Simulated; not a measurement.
# Ti2NCl2 MXene bilayer (AA) in a perpendicular field, part 3 of 3

Wanted: the out-of-plane response of the Ti2NCl2 MXene bilayer (AA). A positive field points along +c.

Plane-wave DFT, PBE-D3(BJ), built-in PAW (set soft_1); PAW set soft_1 (the session's first sound run).

So far. Step 8 (Single point, field 0.3 V/Å): The dipole is 0.224 e·Å.

**9. Response, atoms held**

This step: plane-wave DFT, PBE-D3(BJ), built-in PAW (set soft_1); response to a field along the normal, atoms held; PAW set soft_1.

The dipoles give the slope, and the difference of two potentials shows where the field is screened.

This step gave:

```yaml
equivalent_conductor_thickness_p_eps_0ae: 15.21 Å
distance_between_the_outer_atoms: 13.82 Å
```

Dipole of the cell against applied field:

| applied field (V/Å) | dipole of the cell (e·Å) |
| --- | --- |
| -0.050 | -0.0373 |
| 0.000 | 2.6e-7 |
| 0.050 | 0.0373 |
| 0.100 | 0.0745 |
| 0.200 | 0.149 |
| 0.300 | 0.224 |

Local field over the applied field, running mean. From the potentials at -0.05 and 0.05 V/Å; running mean over 2.5 Å. The local field over applied field by z:

| z (Å) | local field over applied field |
| --- | --- |
| 5 | 0.999 |
| 6 | 0.983 |
| 7 | 0.865 |
| 8 | 0.545 |
| 9 | 0.236 |
| 10 | 0.103 |
| 11 | 0.0680 |
| 12 | 0.00702 |
| 13 | -0.00203 |
| 14 | 3.6e-4 |
| 15 | -9.6e-4 |
| 16 | -0.00209 |
| 17 | -7.8e-4 |
| 18 | 4.3e-4 |
| 19 | -0.00235 |
| 20 | 0.0150 |
| 21 | 0.0750 |
| 22 | 0.116 |
| 23 | 0.279 |
| 24 | 0.611 |
| 25 | 0.904 |
| 26 | 0.989 |
| 27 | 0.999 |

Electrons, planar mean, per unit field. Induced electron density against z:

z (Å), induced electron density (e/Å³ per V/Å) and a bar from the least value:
```
      4.5    0.00000 ###############
      5.0    0.00001 ###############
      5.5    0.00002 ###############
      6.0    0.00007 ###############
      6.5    0.00022 ################
      7.0    0.00069 ##################
      7.5    0.00187 #######################
      8.0    0.00364 ##############################
      8.5    0.00282 ###########################
      9.0    0.00110 ###################
      9.5   -0.00052 #############
     10.0   -0.00110 ##########
     10.5    0.00138 #####################
     11.0    0.00063 ##################
     11.5    0.00021 ################
     12.0    0.00000 ###############
     12.5   -0.00009 ###############
     13.0    0.00002 ###############
     13.5    0.00000 ###############
     14.0   -0.00004 ###############
     14.5    0.00003 ###############
     15.0    0.00003 ###############
     15.5    0.00001 ###############
     16.0    0.00000 ###############
     16.5   -0.00002 ###############
     17.0   -0.00004 ###############
     17.5    0.00000 ###############
     18.0    0.00004 ###############
     18.5   -0.00004 ###############
     19.0    0.00005 ###############
     19.5    0.00008 ###############
     20.0   -0.00016 ##############
     20.5   -0.00026 ##############
     21.0   -0.00132 #########
     21.5   -0.00043 #############
     22.0    0.00138 #####################
     22.5   -0.00023 ##############
     23.0   -0.00153 #########
     23.5   -0.00360 
     24.0   -0.00306 ##
     24.5   -0.00133 #########
     25.0   -0.00046 #############
     25.5   -0.00014 ##############
     26.0   -0.00004 ###############
     26.5   -0.00001 ###############
     27.0    0.00000 ###############
     27.5    0.00000 ###############
```

By hand: between -0.05 and 0.05 V/Å the dipole changes by 0.07451 e·Å, a slope of 0.7451 e·Å²/V. A perfect conductor of thickness t has p = ε₀AEt, so t = 180.95 × 0.7451 / 8.863 = 15.21 Å (e/ε₀ = 180.95 V·Å, A in Å²).

The induced dipole is that of a conductor 15.21 Å thick.

**10. A changed input**

This step: plane-wave DFT, PBE-D3(BJ), built-in PAW (set soft_1).

A run with a changed input: it repeats the earlier run at 0.05 V/Å with scf.convergence.dr2_threshold from 1e-10 to 1e-09 and basis.ecutrho_ratio to 9.

The input, input.yaml:

```yaml
crystal:
  lattice:
    - [3.1991634229, 0.0, 0.0]
    - [-1.5995817114, 2.7705567951, 0.0]
    - [0.0, 0.0, 31.8157601643]
  atoms:
    - { symbol: Cl, position: [0.3333333333, 0.6666666667, 0.2828786725] }
    - { symbol: Ti, position: [0.6666666667, 0.3333333333, 0.3356756415] }
    - { symbol: "N", position: [0.0, 0.0, 0.3675883354] }
    - { symbol: Ti, position: [0.3333333333, 0.6666666667, 0.3995622616] }
    - { symbol: Cl, position: [0.6666666667, 0.3333333333, 0.4521312791] }
    - { symbol: Cl, position: [0.3333333333, 0.6666666667, 0.5478687209] }
    - { symbol: Ti, position: [0.6666666667, 0.3333333333, 0.6004377384] }
    - { symbol: "N", position: [0.0, 0.0, 0.6324116646] }
    - { symbol: Ti, position: [0.3333333333, 0.6666666667, 0.6643243585] }
    - { symbol: Cl, position: [0.6666666667, 0.3333333333, 0.7171213275] }
kpoints:
  mp_grid: { grid: [18, 18, 1] }
  band_path:
    path: [[0, 0, 0], [0.5, 0, 0], [0.33333333, 0.33333333, 0], [0, 0, 0]]
    npoints: 16
hamiltonian:
  xc: pbe
  dispersion: d3bj
  pseudopotentials: { kind: paw, paw: { folder: soft_1 } }
scf:
  occupations: { method: fermi_dirac, width: 0.02585 }
  convergence: { dr2_threshold: 1.0e-09 }
efield:
  axis: 3
  dipole_correction: true
  ramp_position: 0.97
  ramp_width: 0.06
  amplitude: 0.05
output:
  write_potential: true
  write_density: true
  volumetric_format: npy
basis:
  ecutrho_ratio: 9
```

Started as:

```bash
> dft run input.yaml --threads 4 --pin off --max-ram 6144MiB --backend cpu --events-out ev --progress --plain --runs-dir out
```

Numbers of over 12 decimals in the logs are rounded to 6 here.

What it wrote:

```text
[...]
Crystal: 10 atoms, lattice volume = 281.998 Å³
Basis set: ecut = 420 eV, 5567 PW (Γ)
Bands: 53, of which v1, the nominal top of the filled ones, is band 43 counted from 1 (42 counted from 0)
Symmetry: 6 space group operations
k-points: 37 of 324 (time reversal used)
[...]
SCF iter   1: F=—  HF=-15112.007260 eV  |F-HF|=—  |Δ(HF+E_count)|=         —  Δρ=7.60e-2  dr2=3.39e1  ethr=3.10e-3  p=0.039 e·Å  D=2.48e-2 V/Å  ΔV_dip=-0.79 eV  dr2_dipole=1.92e-4  V_vac-E_F(+/−)=7.51/6.84 eV  ⟨swp⟩=9.4  Hψ=9845  notcnv=0  defer=5
[...]
SCF iter  12: F=-15104.559104 eV  HF=-15104.559104 eV  |F-HF|=1.04e-10  |Δ(HF+E_count)|=   1.30e-9  Δρ=2.40e-7  dr2=1.79e-10  ethr=1.16e-12  p=0.037 e·Å  D=2.39e-2 V/Å  ΔV_dip=-0.76 eV  dr2_dipole=2.84e-13  V_vac-E_F(+/−)=4.61/3.91 eV  ⟨swp⟩=13.8  Hψ=8306  notcnv=0
SCF 1 converged in 12 iterations: F = -15104.559104 eV  dr2 = 1.79e-10
[...]
SCF converged after 12 iterations
Free energy (F): -15104.559104 eV
[...]
Internal energy: -15104.549167 eV  (E = F + TS)
E sigma→0 (E₀):  -15104.554135 eV
Entropy (-TS):   -0.009937 eV (-0.994 meV/atom)
Fermi energy:    3.967267 eV
Dipole field:    D = 0.023907 V/Å  (p = 0.037257 e·Å, saw-weighted, corrected)
Work function:   not extracted (applied field tilts the vacuum); planar V_es + V_field profile in the machine report
[...]
--- Band table (eV; the first three rows and the last of 37) ---
  k-point 0: bands = [... 39 lower, 1.0489, 3.2235, 3.2235, 3.2248, 3.2248, 4.3737, 4.3930, 5.1823, ... 6 higher]
  k-point 1: bands = [... 39 lower, 0.9828, 3.1907, 3.1931, 3.2868, 3.2894, 4.3730, 4.3955, 5.0962, ... 6 higher]
  k-point 2: bands = [... 39 lower, 0.8155, 3.0625, 3.0707, 3.4550, 3.4592, 4.3729, 4.4030, 4.9741, ... 6 higher]
  k-point 36: bands = [... 39 lower, -0.5693, 3.9115, 3.9124, 3.9212, 3.9257, 3.9267, 4.0031, 5.7561, ... 6 higher]
```

Run time: 41 s. Hardware: 4 threads of Arm Neoverse V1, shared host; peak memory 1.2 GiB.

Numbers from this step:

| Quantity | Value |
| --- | --- |
| energy at zero smearing | -15104.5541 eV |
| dipole along the normal | 0.03726 e·Å |

Electronic bands along the path, in eV, zero at the Fermi level:

| point | band 41 | band 42 | band 43 | band 44 | band 45 | band 46 | band 47 | band 48 |
| --- | --- | --- | --- | --- | --- | --- | --- | --- |
| Γ | -0.74 | -0.74 | -0.74 | -0.74 | 0.41 | 0.43 | 1.22 | 1.22 |
| halfway | -1.56 | -1.52 | 0.13 | 0.14 | 0.42 | 0.50 | 1.12 | 1.26 |
| M | -2.20 | -2.17 | 1.06 | 1.06 | 1.22 | 1.24 | 1.73 | 1.74 |
| halfway | -1.40 | -1.38 | 0.60 | 0.61 | 0.78 | 0.81 | 1.61 | 1.63 |
| K | -0.06 | -0.05 | -0.05 | -0.04 | -0.04 | 0.04 | 1.79 | 1.82 |
| halfway | -1.24 | -1.15 | -0.42 | -0.41 | 0.98 | 1.02 | 1.25 | 1.33 |
| Γ | -0.74 | -0.74 | -0.74 | -0.74 | 0.41 | 0.43 | 1.22 | 1.22 |

| quantity | this run | earlier run | difference |
| --- | --- | --- | --- |
| dipole along the normal (e·Å) | 0.03726 | 0.03726 | 2.6e-7 |

The dipole moves by under 0.5 % or 5e-5 e·Å. The run took 12 SCF cycles against 13.

Of the bands kept, 3 cross the Fermi level on this path.

**11. A changed input**

This step: plane-wave DFT, PBE-D3(BJ), built-in PAW, but for the change named below.

An input spoilt on purpose, to show how the run answers: it repeats the earlier run at 0.05 V/Å with hamiltonian.xc from xc to XC, and scf.max_iter set to 50.

Edit input.yaml of step 10 so:

```diff
@@ -22,3 +22,3 @@
 hamiltonian:
-  xc: pbe
+  XC: pbe
   dispersion: d3bj
@@ -27,3 +27,4 @@
   occupations: { method: fermi_dirac, width: 0.02585 }
-  convergence: { dr2_threshold: 1.0e-09 }
+  convergence: { dr2_threshold: 1.0e-10 }
+  max_iter: 50
 efield:
@@ -38,3 +39 @@
   volumetric_format: npy
-basis:
-  ecutrho_ratio: 9
```

What it wrote:

```text
Error: YAML parse error: error: line 23 column 3: unknown field `XC`, expected one of xc, dispersion, noncollinear_xc, pseudopotentials, hubbard, deformation_potential_offset, integrals
  --> <input>:23:3
   |
21 |     npoints: 16
22 | hamiltonian:
23 |   XC: pbe
   |   ^ unknown field `XC`, expected one of xc, dispersion, noncollinear_xc, pseudopotentials, hubbard, deformation_potential_offset, integrals
24 |   dispersion: d3bj
25 |   pseudopotentials: { kind: paw, paw: { folder: soft_1 } }
   |
```

Wall time 0.02 s (4 threads); peak memory 0.021 GiB.

The input was rejected at the start.

The program's message: “Error: YAML parse error: error: line 23 column 3: unknown field `XC`, expected one of xc, dispersion, noncollinear_xc, pseudopotentials, hubbard, deformation_potential_offset, integrals”

A key was misspelt on purpose.

**12. What came out**

```json
{
 "gap without field": "none",
 "work function, upper face": "4.28 eV",
 "equivalent conductor thickness, atoms held": "15.2 Å"
}
```

**Reading.** The induced dipole equals that of a perfect conductor 15.21 Å thick, while the outer atoms lie 13.82 Å apart. There is no gap over 0.03 eV, with or without the field. The main runs have no spin polarisation; a magnetic state could lie lower and would change these results. The MXene's terminations sit over the metal atoms of its far layer; the site over carbon or nitrogen, which some compounds prefer, was not run.

[Logs are printed without paths, hosts, clocks, repeated set-up lines and the standing remarks that a program may print on its own settings, such as how far it seeks lower states.]

[Hosts, paths, dates, database ids (printed as entryN), source tags and the programs' standing remarks are cut or masked in the printed files.]

[Maps of the electrostatic potential energy from the program leave out the sawtooth potential of an applied field or a dipole correction, so their vacuum need not be flat; planar profiles and work functions include it.]
